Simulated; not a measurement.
## SiC/MoS2/Mg: a contact from a semiconductor to a metal

Wanted: barrier heights, local density of states and T(E) for SiC/MoS2/Mg. The semiconductor is SiC zinc blende(111), undoped, with its far face capped by hydrogen, and the metal is Mg hcp(0001), with MoS2 3R layers between them (two layers in the relaxed core). After relaxation the nearest pair at the metal is Mg–S at 2.86 Å, at a slant. The common net has a side of 3.097 Å, which strains the semiconductor by +0.0 %, the layer between by -2.3 % and the metal by -2.9 %, against typed lattice constants near PBE's. The first steps treat the bulk crystals alone.

Program: an electronic-structure code. Level of theory: PBE+D3(BJ) DFT, plane waves, PAW files, in the first sound run; inputs show where later runs differ. Results are calculated unless marked as measured.

### 1. Set-up

It takes space group F-43m (No. 216, cubic). The conventional cell has a = 4.380 Å, b = 4.380 Å, c = 4.380 Å, α = 90.00°, β = 90.00°, γ = 90.00°. Nearest to Si lie 4 C at 1.90 Å. Nearest to C lie 4 Si at 1.90 Å. Farther neighbours are not listed.

### 2. The strained electrode, 6 atoms, electrode SiC zinc blende(111)

The electrode is held to the junction's net and relaxed along the normal; its spacing is used for the ideal lead layers.

The input, input.yaml:

```yaml
crystal:
  lattice:
    - [3.097, 0.0, 0.0]
    - [-1.5485, 2.6820806755, 0.0]
    - [0.0, 0.0, 7.5866014998]
  atoms:
    - { symbol: Si, position: [0.0, 0.0, 0.0] }
    - { symbol: C, position: [0.0, 0.0, 0.25] }
    - { symbol: Si, position: [0.3333333333, 0.6666666667, 0.3333333333] }
    - { symbol: C, position: [0.3333333333, 0.6666666667, 0.5833333333] }
    - { symbol: Si, position: [0.6666666667, 0.3333333333, 0.6666666667] }
    - { symbol: C, position: [0.6666666667, 0.3333333333, 0.9166666667] }
kpoints:
  mp_grid: { grid: [12, 12, 4] }
scf:
  occupations: { method: fermi_dirac, width: 0.1 }
  max_iter: 150
hamiltonian:
  xc: pbe
  dispersion: d3bj
relax:
  f_tol: 0.01
  max_steps: 40
  cell: { fix: [a, b, angles] }
```

The run is started by

```sh
dft run input.yaml --threads 4 --pin off --max-ram 10240MiB --backend cpu --events-out ev --progress --plain --runs-dir out
```

Numbers of over 12 decimals in the logs are rounded to 6 here.

Log:

```text
Engine: dft, aarch64-unknown-linux-gnu
Pseudopotentials: kind: paw
Pseudopotential: Si, paw, valence charge 4, recommended cutoff 420 eV (normal), Si.paw
Pseudopotential: C, paw, valence charge 4, recommended cutoff 420 eV (normal), C.paw
Functional definition: PBE
  parameter kappa = 0.804
  parameter beta = 0.066725
  exchange = pbe_x(kappa = kappa, mu = beta*pi^2/3)
  correlation = pbe_c(beta = beta)
Crystal: 6 atoms, lattice volume = 63.017 Å³
Basis set: ecut = 420 eV, 1225 PW (Γ), exchange–correlation on 48×48×108 points (8 copies of the dense FFT grid, shifted against one another)
Bands: 18, of which v1, the nominal top of the filled ones, is band 12 counted from 1 (11 counted from 0)
Symmetry: 18 space group operations
Space group: R3m (ITA 160), of the structure as read, at distance tolerance 4.0e-5 Å
k-points: 69 of 576 (time reversal used)
Non-local potential: Si, projectors of the file, l = 0: 2, l = 1: 2, l = 2: 2
Non-local potential: C, projectors of the file, l = 0: 2, l = 1: 2, l = 2: 1
PAW form: soft (Blöchl's): semilocal exchange-correlation on the pseudo side does not see the compensation charge
PAW one-centre angular grid: Si, 110 points (default); XC on 64 Gauss nodes
PAW one-centre angular grid: C, 110 points (default); XC on 64 Gauss nodes
Initial density: superposition of atomic densities (neutral atoms: chi_scale 0, normalization atom), corrected by the library's trained network
Initial wavefunctions: pseudopotential atomic-orbital guess
Functional: x = pbe(κ = 0.804, μ = 0.219515), c = pbe(β = 0.066725)
SCF iter   1: F=—  HF=-2663.260620 eV  |F-HF|=—  |Δ(HF+E_count)|=         —  Δρ=2.38e-3  dr2=3.80e-3  ethr=1.77e-3  ⟨swp⟩=5.7  Hψ=7146  notcnv=0
preconditioner: auto → none  [insulator: Δε(μ)=1.348 eV  Ē_g=11.854 eV  σ=0.100 eV  W_gap=1.00  n_scr=4 (ndim 8)  ℏωp=22.9 eV  f_vac=0.000  D(μ)=0.00/eV (n_scr^D=0)  ε∞_Penn≈4.7]
SCF iter   2: F=—  HF=-2663.260552 eV  |F-HF|=—  |Δ(HF+E_count)|=   6.86e-5  Δρ=5.54e-4  dr2=5.85e-5  ethr=1.58e-5  ⟨swp⟩=2.3  Hψ=2590  notcnv=0
SCF iter   3: F=—  HF=-2663.260716 eV  |F-HF|=—  |Δ(HF+E_count)|=   1.65e-4  Δρ=2.58e-4  dr2=1.20e-5  ethr=2.44e-7  ⟨swp⟩=2.8  Hψ=1980  notcnv=0
iter 4 did not close the SCF: its close was put off for the readings that it lacked (scf_convergence_deferred on its scf_iter line)
SCF iter   4: F=-2663.260763 eV  HF=-2663.260762 eV  |F-HF|=1.88e-7  |Δ(HF+E_count)|=   4.61e-5  Δρ=1.36e-5  dr2=5.17e-8  ethr=5.01e-8  ⟨swp⟩=2.0  Hψ=1946  notcnv=0
iter 5 did not close the SCF: its close was put off for the readings that it lacked (scf_convergence_deferred on its scf_iter line)
SCF iter   5: F=-2663.260763 eV  HF=-2663.260763 eV  |F-HF|=7.41e-10  |Δ(HF+E_count)|=   2.12e-7  Δρ=1.49e-6  dr2=9.24e-10  ethr=2.16e-10  ⟨swp⟩=2.0  Hψ=1968  notcnv=0
SCF iter   6: F=-2663.260763 eV  HF=-2663.260763 eV  |F-HF|=3.05e-11  |Δ(HF+E_count)|=  8.72e-10  Δρ=2.40e-7  dr2=2.16e-11  ethr=3.85e-12  ⟨swp⟩=1.4  Hψ=3467  notcnv=0
SCF 1 converged in 6 iterations: F = -2663.260763 eV  dr2 = 2.16e-11
  greatest PAW one-centre occupation: 0.643 electrons in one spin orbital (limit 2), on the C atom at site 5 (counted from 0), in its partial waves of l = 0
relax step   1: F+E_penalty+E_count = -2663.26076253 eV  Δ(F+E_penalty+E_count) = +0.000e0 eV  max|allowed force component| = 5.992e-4 eV/Å  Δτ_max = 0.0000 Å  P = -4.555 GPa  Ω = 63.017 Å³  fix = [a, b, alpha, beta, gamma]  reactions: a -4.542, b -4.542 GPa  (6 SCF iters, dr2 threshold 1.00e-7 eV, accepted)
Crystal: 6 atoms, lattice volume = 62.565 Å³
Basis set: ecut = 420 eV, 1213 PW (Γ), exchange–correlation on 48×48×108 points (8 copies of the dense FFT grid, shifted against one another)
Initial density: handed on by an earlier stage of this run
Initial wavefunctions: those handed on with the density
iter 1 solved again at ethr=1.15e-5 eV; its pass at ethr=3.10e-3 eV (dr2=2.77e-3 eV) is discarded
SCF iter   1: F=—  HF=-2663.269685 eV  |F-HF|=—  |Δ(HF+E_count)|=         —  Δρ=2.01e-3  dr2=2.86e-3  ethr=1.15e-5  ⟨swp⟩=2.8  Hψ=7187  notcnv=0
preconditioner: auto → none  [insulator: Δε(μ)=1.332 eV  Ē_g=11.925 eV  σ=0.100 eV  W_gap=1.00  n_scr=4 (ndim 8)  ℏωp=23.0 eV  f_vac=0.000  D(μ)=0.00/eV (n_scr^D=0)  ε∞_Penn≈4.7]
SCF iter   2: F=—  HF=-2663.268826 eV  |F-HF|=—  |Δ(HF+E_count)|=   8.59e-4  Δρ=4.85e-4  dr2=1.13e-4  ethr=1.15e-5  ⟨swp⟩=2.1  Hψ=1886  notcnv=0
SCF iter   3: F=—  HF=-2663.268824 eV  |F-HF|=—  |Δ(HF+E_count)|=   2.03e-6  Δρ=1.54e-4  dr2=7.55e-6  ethr=4.73e-7  ⟨swp⟩=2.2  Hψ=2070  notcnv=0
iter 4 did not close the SCF: its close was put off for the readings that it lacked (scf_convergence_deferred on its scf_iter line)
SCF iter   4: F=-2663.268825 eV  HF=-2663.268825 eV  |F-HF|=1.08e-7  |Δ(HF+E_count)|=   1.43e-6  Δρ=2.11e-5  dr2=1.06e-7  ethr=3.15e-8  ⟨swp⟩=2.0  Hψ=2070  notcnv=0
iter 5 did not close the SCF: its close was put off for the readings that it lacked (scf_convergence_deferred on its scf_iter line)
SCF iter   5: F=-2663.268825 eV  HF=-2663.268825 eV  |F-HF|=1.18e-9  |Δ(HF+E_count)|=   1.19e-7  Δρ=1.90e-6  dr2=1.07e-9  ethr=4.43e-10  ⟨swp⟩=2.5  Hψ=2020  notcnv=0
SCF iter   6: F=-2663.268825 eV  HF=-2663.268825 eV  |F-HF|=1.36e-11  |Δ(HF+E_count)|=   1.42e-9  Δρ=1.93e-7  dr2=9.33e-12  ethr=4.48e-12  ⟨swp⟩=1.0  Hψ=3516  notcnv=0
SCF 2 converged in 6 iterations: F = -2663.268825 eV  dr2 = 9.33e-12
  greatest PAW one-centre occupation: 0.644 electrons in one spin orbital (limit 2), on the C atom at site 5 (counted from 0), in its partial waves of l = 0
relax step   2: F+E_penalty+E_count = -2663.26882530 eV  Δ(F+E_penalty+E_count) = -8.063e-3 eV  max|allowed force component| = 5.768e-2 eV/Å  Δτ_max = 0.0033 Å  P = -3.047 GPa  Ω = 62.565 Å³  energy of the carried Pulay correction = +8.085e-4 eV  fix = [a, b, alpha, beta, gamma]  reactions: a -4.094, b -4.094 GPa  (6 SCF iters, dr2 threshold 6.00e-7 eV, accepted)
Crystal: 6 atoms, lattice volume = 62.492 Å³
iter 1 solved again at ethr=3.71e-7 eV; its pass at ethr=3.10e-3 eV (dr2=8.91e-5 eV) is discarded
SCF iter   1: F=—  HF=-2663.269323 eV  |F-HF|=—  |Δ(HF+E_count)|=         —  Δρ=3.84e-4  dr2=9.75e-5  ethr=3.71e-7  ⟨swp⟩=2.8  Hψ=6924  notcnv=0
preconditioner: auto → none  [insulator: Δε(μ)=1.306 eV  Ē_g=11.926 eV  σ=0.100 eV  W_gap=1.00  n_scr=4 (ndim 8)  ℏωp=23.0 eV  f_vac=0.000  D(μ)=0.00/eV (n_scr^D=0)  ε∞_Penn≈4.7]
SCF iter   2: F=—  HF=-2663.269301 eV  |F-HF|=—  |Δ(HF+E_count)|=   2.19e-5  Δρ=9.94e-5  dr2=4.61e-6  ethr=3.71e-7  ⟨swp⟩=2.1  Hψ=1891  notcnv=0
iter 3 did not close the SCF: its close was put off for the readings that it lacked (scf_convergence_deferred on its scf_iter line)
SCF iter   3: F=-2663.269300 eV  HF=-2663.269300 eV  |F-HF|=9.93e-9  |Δ(HF+E_count)|=   1.41e-6  Δρ=2.48e-5  dr2=1.96e-7  ethr=1.92e-8  ⟨swp⟩=2.7  Hψ=2085  notcnv=0
iter 4 did not close the SCF: its close was put off for the readings that it lacked (scf_convergence_deferred on its scf_iter line)
SCF iter   4: F=-2663.269300 eV  HF=-2663.269300 eV  |F-HF|=3.39e-9  |Δ(HF+E_count)|=   3.68e-9  Δρ=4.71e-6  dr2=5.79e-9  ethr=8.15e-10  ⟨swp⟩=2.1  Hψ=2074  notcnv=0
iter 5 did not close the SCF: its close was put off for the readings that it lacked (scf_convergence_deferred on its scf_iter line)
SCF iter   5: F=-2663.269300 eV  HF=-2663.269300 eV  |F-HF|=1.15e-10  |Δ(HF+E_count)|=   3.78e-9  Δρ=5.50e-7  dr2=9.89e-11  ethr=2.41e-11  ⟨swp⟩=2.9  Hψ=2202  notcnv=0
SCF iter   6: F=-2663.269300 eV  HF=-2663.269300 eV  |F-HF|=4.55e-12  |Δ(HF+E_count)|=  1.29e-10  Δρ=8.87e-8  dr2=2.14e-12  ethr=1.00e-12  ⟨swp⟩=1.0  Hψ=3586  notcnv=0
SCF 3 converged in 6 iterations: F = -2663.269300 eV  dr2 = 2.14e-12
relax step   3: F+E_penalty+E_count = -2663.26929957 eV  Δ(F+E_penalty+E_count) = -4.743e-4 eV  max|allowed force component| = 3.655e-2 eV/Å  Δτ_max = 0.0003 Å  P = -2.797 GPa  Ω = 62.492 Å³  energy of the carried Pulay correction = +9.389e-4 eV  fix = [a, b, alpha, beta, gamma]  reactions: a -4.074, b -4.074 GPa  (6 SCF iters, dr2 threshold 6.00e-7 eV, accepted)
[...]
relax step   4: F+E_penalty+E_count = -2663.26942675 eV  Δ(F+E_penalty+E_count) = -1.272e-4 eV  max|allowed force component| = 3.366e-5 eV/Å  Δτ_max = 0.0009 Å  P = -2.755 GPa  Ω = 62.481 Å³  energy of the carried Pulay correction = +9.581e-4 eV  fix = [a, b, alpha, beta, gamma]  reactions: a -4.132, b -4.132 GPa  (6 SCF iters, dr2 threshold 1.46e-7 eV, accepted)
Initial wavefunctions: pseudopotential atomic-orbital guess (no wavefunctions were taken with the density)
iter 1 solved again at ethr=7.85e-8 eV; its pass at ethr=3.10e-3 eV (dr2=1.88e-5 eV) is discarded
SCF iter   1: F=—  HF=-2663.268558 eV  |F-HF|=—  |Δ(HF+E_count)|=         —  Δρ=4.28e-5  dr2=1.56e-7  ethr=7.85e-8  ⟨swp⟩=3.0  Hψ=10468  notcnv=0
preconditioner: auto → none  [insulator: Δε(μ)=1.310 eV  Ē_g=11.926 eV  σ=0.100 eV  W_gap=1.00  n_scr=4 (ndim 8)  ℏωp=23.0 eV  f_vac=0.000  D(μ)=0.00/eV (n_scr^D=0)  ε∞_Penn≈4.7]
SCF iter   2: F=—  HF=-2663.268567 eV  |F-HF|=—  |Δ(HF+E_count)|=   8.47e-6  Δρ=2.16e-5  dr2=3.44e-8  ethr=6.49e-10  ⟨swp⟩=2.0  Hψ=2064  notcnv=0
SCF iter   3: F=—  HF=-2663.268567 eV  |F-HF|=—  |Δ(HF+E_count)|=   1.42e-7  Δρ=3.02e-6  dr2=1.10e-9  ethr=1.43e-10  ⟨swp⟩=2.0  Hψ=2041  notcnv=0
SCF iter   4: F=—  HF=-2663.268567 eV  |F-HF|=—  |Δ(HF+E_count)|=   2.63e-9  Δρ=5.21e-7  dr2=6.32e-11  ethr=4.58e-12  ⟨swp⟩=2.2  Hψ=2003  notcnv=0
iter 5 did not close the SCF: its close was put off for the readings that it lacked (scf_convergence_deferred on its scf_iter line)
SCF iter   5: F=-2663.268567 eV  HF=-2663.268567 eV  |F-HF|=1.36e-12  |Δ(HF+E_count)|=  3.64e-11  Δρ=9.57e-8  dr2=2.11e-12  ethr=1.00e-12  ⟨swp⟩=1.0  Hψ=1242  notcnv=0
SCF iter   6: F=-2663.268567 eV  HF=-2663.268567 eV  |F-HF|=4.55e-13  |Δ(HF+E_count)|=  1.36e-12  Δρ=1.39e-8  dr2=3.87e-14  ethr=1.00e-12  ⟨swp⟩=2.3  Hψ=3641  notcnv=0
SCF 5 converged in 6 iterations: F = -2663.268567 eV  dr2 = 3.87e-14
relax step   5: F+E_penalty+E_count = -2663.26856672 eV  Δ(F+E_penalty+E_count) = +8.600e-4 eV  max|allowed force component| = 2.371e-5 eV/Å  Δτ_max = 0.0000 Å  P = -2.779 GPa  Ω = 62.481 Å³  fix = [a, b, alpha, beta, gamma]  reactions: a -4.147, b -4.147 GPa  stress off target by 4.38e-2 GPa on what of the cell is left free  SCF on the basis re-selected at this cell (its energy is not comparable with the rows above)  (6 SCF iters)
basis re-selected at this cell: Δ(F+E_penalty+E_count) = +8.600e-4 eV, ΔP = -0.024 GPa vs the last step (what re-selecting the basis moved, of the pressure what is left beyond the Pulay correction that the steps carried, after the strain that the cell walked since its last selection, with what the two solves' SCF thresholds leave and, on support functions, any second-order correction that the steps lacked; it is no m [...]
SCF converged after 6 iterations
Free energy (F): -2663.268567 eV
Harris-Foulkes:  -2663.268567 eV  (|F-HF|=4.55e-13)
Internal energy: -2663.268509 eV  (E = F + TS)
E sigma→0 (E₀):  -2663.268538 eV
Entropy (-TS):   -0.000058 eV (-0.010 meV/atom)
Fermi energy:    10.176135 eV
--- Per-component energies (eV) ---
  E_band       = 84.528992
  E_kinetic    = 406.109927
  E_local      = -314.411680  (includes V_loc(G=0)·N_el)
  E_nonlocal   = 155.304386
  E_hartree    = 96.363201
  E_xc         = -316.159897
  E_vxc        = -327.654188  (∫ρ·V_xc dr)
  E_paw        = -1836.181370  (= ΣΔE_a)
  E_vpaw       = -27.545893  (= ΣTr[D̂ρ^β])
  E_aug_tail   = 0.000035  (compensation charges beyond the density's cutoff)
  E_ewald      = -852.497800
  E_disp       = -1.795312  (pairwise vdW)
  E_smearing   = -0.000058  (= −TS)
  E_closure    = 0.000000  (closes the sum)
  Σ components = -2663.268567   (vs F -2663.268567, Δ=0.00e0)
--- Forces (eV/Å), atoms counted from 1 ---
  atom   1  Si     0.00000000    -0.00000000     0.00002384
  atom   2  C     -0.00000000     0.00000000    -0.00002357
  atom   3  Si     0.00000000    -0.00000000     0.00002384
  atom   4  C     -0.00000000     0.00000000    -0.00002357
  atom   5  Si     0.00000000    -0.00000000     0.00002384
  atom   6  C     -0.00000000     0.00000000    -0.00002357
  max |Σ_I F_I| component: 8.04e-7 eV/Å
--- Stress (GPa, compression-positive) ---
       -4.146619      -0.000000      -0.000000
       -0.000000      -4.146619       0.000000
       -0.000000       0.000000      -0.043772
  P = ⅓ Tr σ = -2.7790 GPa (-27.790 kbar)
--- Relaxed structure (4 steps of the walk, 4 accepted, 1 SCFs on fresh bases) ---
  F+E_penalty+E_count = -2663.26856672 eV   max|allowed force component| = 2.371e-5 eV/Å   (the final SCF, on the basis selected at the relaxed cell)
  cell:  # Å, volume = 62.4813 Å³
    - [3.097000, 0, 0]
    - [-1.548500, 2.682081, 0]
    - [0, 0, 7.522069]
  atoms:
    - { symbol: Si, position: [-1.0254456951337849e-19, 0, -0.000279885] }
    - { symbol: C, position: [1.0254456951337851e-19, 0, 0.250280] }
    - { symbol: Si, position: [0.333333, 0.666667, 0.333053] }
    - { symbol: C, position: [0.333333, 0.666667, 0.583613] }
    - { symbol: Si, position: [0.666667, 0.333333, 0.666387] }
    - { symbol: C, position: [0.666667, 0.333333, 0.916947] }
```

Run time: 8.8 s. Hardware: 4 threads of Arm Neoverse V2, shared host; peak memory 0.42 GiB.

The steps of the relaxation:

| step | energy less that of the first step (eV) | largest force component (eV/Å) | pressure (GPa) | volume (Å³) |
| --- | --- | --- | --- | --- |
| 1 | 0.0000 | 0.0006 | -4.55 | 63.02 |
| 2 | -0.0081 | 0.0577 | -3.05 | 62.56 |
| 3 | -0.0085 | 0.0365 | -2.80 | 62.49 |
| 4 | -0.0087 | 0.0000 | -2.76 | 62.48 |
| 5* | -0.0078 | 0.0000 | -2.78 | 62.48 |

Relaxation steps marked * repeat the geometry before them on a plane-wave basis chosen anew for their cell, so energy and pressure can jump there.

The run keeps the 18 symmetry operations that it works with, so distortions that break them were not tested.

| cell as run | before | after | change |
| --- | --- | --- | --- |
| a (Å) | 3.097 | 3.097 | -0.0 % |
| b (Å) | 3.097 | 3.097 | -0.0 % |
| c (Å) | 7.587 | 7.522 | -0.9 % |
| volume (Å³/atom) | 10.50 | 10.41 | -0.9 % |

Final coordinates:

```xyz
6
Lattice="3.0970 0.0000 0.0000 -1.5485 2.6821 0.0000 0.0000 0.0000 7.5221" Properties=species:S:1:pos:R:3 pbc="T T T"
Si    0.0000    0.0000   -0.0021
C     0.0000    0.0000    1.8826
Si    0.0000    1.7881    2.5053
C     0.0000    1.7881    4.3900
Si    1.5485    0.8940    5.0126
C     1.5485    0.8940    6.8973
```

Numbers from this step:

| Item | Value |
| --- | --- |
| free energy | -2663.2686 eV |
| Fermi energy | 10.18 eV |
| pressure | -2.779 GPa |

The relaxation ends with a largest force component of 2.4e-5 eV/Å.

[end of part 1 of 5]

[Logs are printed without paths, hosts, clocks, repeated set-up lines and the standing remarks that a program may print on its own settings, such as how far it seeks lower states.]

[Hosts, paths, dates, database ids (printed as entryN), source tags and the programs' standing remarks are cut or masked in the printed files.]
